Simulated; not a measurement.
# 1T-SiSe2 under 1T-TiSSe, AA': dipole of the cell against applied field, fitted and tested on a withheld row

System: 1T-SiSe2 under 1T-TiSSe, AA', 3 Se, 1 Si, 1 Ti and 1 S in the cell. Cell as run: a = 3.453, b = 3.453, c = 26.950 Å, angles 90.0, 90.0, 120.0°, 6 atoms. From the study “Stack of 1T-SiSe2 under 1T-TiSSe, upper layer turned by 180° in a perpendicular field”.

Method: plane-wave DFT, PBE-D3(BJ), built-in PAW; response to a field along the normal, atoms held. There is no gap over 0.03 eV, with or without the field. The main runs have no spin polarisation; a magnetic state could lie lower and would change these results. Spin-orbit coupling is left out.

The table, with one value held back:

| applied field (V/Å) | dipole of the cell (e·Å) |
| --- | --- |
| -0.3 | -0.1942 |
| -0.1 | ? |
| 0 | -0.0109 |
| 0.1 | 0.0493 |
| 0.5 | 0.2920 |

What dipole of the cell should the row at applied field = -0.1 V/Å hold? Fit a suitable law to the other rows.

**Law.** In a weak field the induced dipole is proportional to the field, so the points should lie on a straight line whose intercept is the permanent dipole. In symbols, p = c0 + c1 F, with dipole of the cell in e·Å.

**Fit.** Least squares on 4 rows: the means are 0.075 for F and 0.03405 for the value; the sums about the means are Sxx = 0.3275 and Sxy = 0.198975. So c1 = Sxy/Sxx = 0.607557 and c0 = 0.03405 − c1 × 0.075 = -0.011517.

| applied field (V/Å) | computed | fit | computed − fit |
| --- | --- | --- | --- |
| -0.3 | -0.1942 | -0.19378 | -0.00042 |
| 0 | -0.0109 | -0.01152 | 0.00062 |
| 0.1 | 0.0493 | 0.04924 | 0.00006 |
| 0.5 | 0.2920 | 0.29226 | -0.00026 |

The slope, 0.608 e Å²/V, is the response of the cell; times 14.40 eV Å it is a polarisability volume α of 8.75 Å³. Over the cell's area of 10.33 Å², 4πα/A = 10.6 Å, which in a slab model is d (1 − 1/ε).

**Prediction.** At applied field = -0.1 V/Å the law predicts -0.07227 e·Å. The computed value is -0.0715 e·Å, 0.00077 above the prediction (1.1 % of it). The row lies between fitted rows, so this is an interpolation. The miss is 2 times the rms residual of the fit, 0.00040.

Measured cost of this study's runs, whether or not they are used above (PBE-D3(BJ), TiSiSe3S, 6 atoms, k-mesh 18×18×1, cutoff 420 eV), all on 4 threads of Arm Neoverse N1, shared host:

| run | runs | wall time |
| --- | --- | --- |
| SCF, bands and DOS | 2 | 65 to 85 s each |
| SCF and bands | 3 | 54 to 59 s each |

[Hosts, paths, dates, database ids (printed as entryN), source tags and the programs' standing remarks are cut or masked in the printed files.]

[Maps of the electrostatic potential energy from the program leave out the sawtooth potential of an applied field or a dipole correction, so their vacuum need not be flat; planar profiles and work functions include it.]
